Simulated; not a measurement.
# Which site? P in place of N in random wurtzite alloy of AlN and GaN (72 atoms): runs compared

At which site of random wurtzite alloy of AlN and GaN (72 atoms) does P in place of N cost least, and what about the site decides it?

Computed with an electronic-structure code: Kohn-Sham DFT, PBE, PAW (set soft_2), plane waves.

## (1) The cell as built

The cell holds 72 atoms: 27 Al, 36 N and 9 Ga. Cell: a = 9.394 Å, b = 9.394 Å, c = 10.066 Å, α = 90.0°, β = 90.0°, γ = 120.0°. It derives from AlN (wurtzite) and GaN, repeated 3×3×2. Wurtzite AlN, 3 x 3 x 2 conventional cells, 9 of 36 Al sites given to Ga at random (x = 0.250), lattice by Vegard's rule (a = 3.131 Å, c = 5.033 Å); not relaxed, displaced by a Gaussian of 0.02 Å.

What the set-up can't give: Only the Γ point is sampled, in a cell whose shortest periodic width is 8 Å.

## (2) The reference run

The reference is a single point at the end of the relaxation.

Every defect cell starts from the geometry of this run and is relaxed in the fixed cell.

Its input, with most atom lines left out:

```yaml
crystal:
  lattice:
    - [9.3939, 0.0, 0.0]
    - [-4.69695, 8.13536, 0.0]
    - [0.0, 0.0, 10.0656]
  atoms:
    - { symbol: Al, position: [0.00279, 0.0012, 0.0001] }
    - { symbol: "N", position: [0.11143, 0.22326, 0.05688] }
    - { symbol: Al, position: [0.11287, 0.22388, 0.24634] }
    - { symbol: "N", position: [0.00698, 0.00432, 0.30458] }
    - { symbol: Ga, position: [0.00189, 0.00025, 0.49887] }
    - { symbol: "N", position: [0.11161, 0.22322, 0.56665] }
    - { symbol: Al, position: [0.11234, 0.22393, 0.7542] }
    [... atom lines 8 to 72 left out ...]
kpoints:
  mp_grid: { grid: [1, 1, 1] }
hamiltonian:
  xc: pbe
scf:
  occupations: { method: fixed }
output:
  forces: true
  stress: true
  populations: true
  dos:
    method: { smearing: { sigma: 0.15 } }
    de: 0.1
    projected: { site_lists: { Al: [Al], Ga: [Ga], "N": ["N"] } }
  eigenvalues: true
  write_density: true
  write_potential: true
  volumetric_format: npy
```

| Property | Result |
| --- | --- |
| free energy per atom | -867.5244 eV/atom |
| r.m.s. force component | 0.01323 eV/Å |
| pressure | 4.376 GPa |

Filled and empty levels are parted by 3.48 eV at Γ alone; the mesh holds the band edges only if they fold onto it, so the gap at this level can be narrower or closed, while semilocal functionals tend to narrow gaps against experiment.

## (3) The runs

Each row is one run, on 4 threads of Arm Neoverse V1, shared host. The free energy is the program's total, comparable only between runs with the same functional, potentials and atoms.

| run | atoms | outcome | ionic steps, all passes | free energy (eV) | time | host memory (GiB) |
| --- | --- | --- | --- | --- | --- | --- |
| Single point at the start | 72 | converged | - | -62460.361 | 4.7 s | 0.89 |
| Relaxation | 72 | converged | 4 | -62461.759 | 15 s | 0.88 |
| Single point at the relaxed geometry | 72 | converged | - | -62461.759 | 8.8 s | 0.93 |
| P on a site of N, site N46 | 72 | converged | 5 | -62828.897 | 68 s | 1.4 |
| P on a site of N, site N66 | 72 | converged | 5 | -62829.817 | 73 s | 1.4 |
| P on a site of N, site N60 | 72 | converged | 5 | -62829.223 | 73 s | 1.4 |
| P on a site of N, site N64 | 72 | converged | 5 | -62828.870 | 67 s | 1.4 |
| P on a site of N, site N18 | 72 | converged | 5 | -62828.845 | 66 s | 1.4 |

In some runs the program notes that starting moments were not kept.

The surroundings of site N66, the cheapest one, after relaxation, nearest first, numbered as they follow in the input and with coordinates relative to it.

| atom | x | y | z | distance (Å) | bonds |
| --- | --- | --- | --- | --- | --- |
| P66 | -0.03 | -0.01 | 0.03 | 0.04 | 0 |
| Al1 | 1.76 | 1.01 | -0.67 | 2.14 | 3 |
| Ga65 | -0.04 | -2.06 | -0.67 | 2.17 | 3 |
| Ga49 | -1.82 | 0.99 | -0.68 | 2.18 | 3 |
| Ga67 | -0.04 | -0.04 | 2.23 | 2.23 | 3 |
| Ga71 | -0.02 | -0.01 | -3.07 | 3.07 | 4 |
| N18 | 3.14 | -0.02 | 0.03 | 3.14 | 4 |
| N2 | 1.56 | 2.73 | 0.00 | 3.15 | 4 |
| N8 | 1.61 | 0.93 | -2.55 | 3.15 | 4 |
| N4 | 1.60 | 0.93 | 2.58 | 3.18 | 4 |

The column of bonds counts only the pairs N-Al within 2.33 Å, N-Ga within 2.38 Å; other neighbours, such as metal atoms beside each other in a compound, aren't counted, and periodic images can show an atom twice.

## (4) The sites compared

All these cells hold the same atoms, so their energies can be compared with no chemical potential.

| site | neighbours | mean distance (Å) | atoms within 6 Å | energy over the best site (eV) | before relaxation (eV) | gain on relaxing (eV) |
| --- | --- | --- | --- | --- | --- | --- |
| N66 | AlGa3 | 1.92 | 91 | 0.00 | 0.00 | 3.85 |
| N60 | Al3Ga | 1.91 | 91 | 0.59 | 1.37 | 4.63 |
| N46 | Al3Ga | 1.90 | 90 | 0.92 | 1.67 | 4.60 |
| N64 | Al4 | 1.90 | 91 | 0.95 | 2.00 | 4.91 |
| N18 | Al4 | 1.90 | 90 | 0.97 | 2.01 | 4.89 |

Neighbours are those of the relaxed host within 2.33 Å (N-Al), 2.38 Å (N-Ga); other pairs aren't counted.

## (5) What came out

The cheapest site is N66 (4 neighbours, AlGa3); the dearest, N18 (4 neighbours, Al4), costs 0.97 eV more. The make-up of the first shell tracks the energy: each Ga neighbour changes it by about -0.32 eV, over 3 kinds of shell. Sites with the same first shell differ by up to 0.33 eV, from their geometry, farther neighbours or both. Relaxation gains 3.9 to 4.9 eV and leaves the best site the same.

Caveats: Defects are neutral and interact with their images. The reference ran with fixed occupations, but 5 of the 5 defect cells with fermi-dirac smearing of 0.025 eV, spin polarised. In the spin-polarised runs the search for a state of lower energy was switched off. Only 5 of the 36 N sites were tried; unless symmetry makes the others alike to these, a cheaper one may exist. The host structure and its lattice constant were typed by rule, without a check against the phase diagram. The pressure of 4.4 GPa shows the cell to be compressed for this functional.

The DFT runs together took 6.2 min of wall time.

[Logs are printed without paths, hosts, clocks, repeated set-up lines and the standing remarks that a program may print on its own settings, such as how far it seeks lower states.]

[Hosts, paths, dates, database ids (printed as entryN), source tags and the programs' standing remarks are cut or masked in the printed files.]
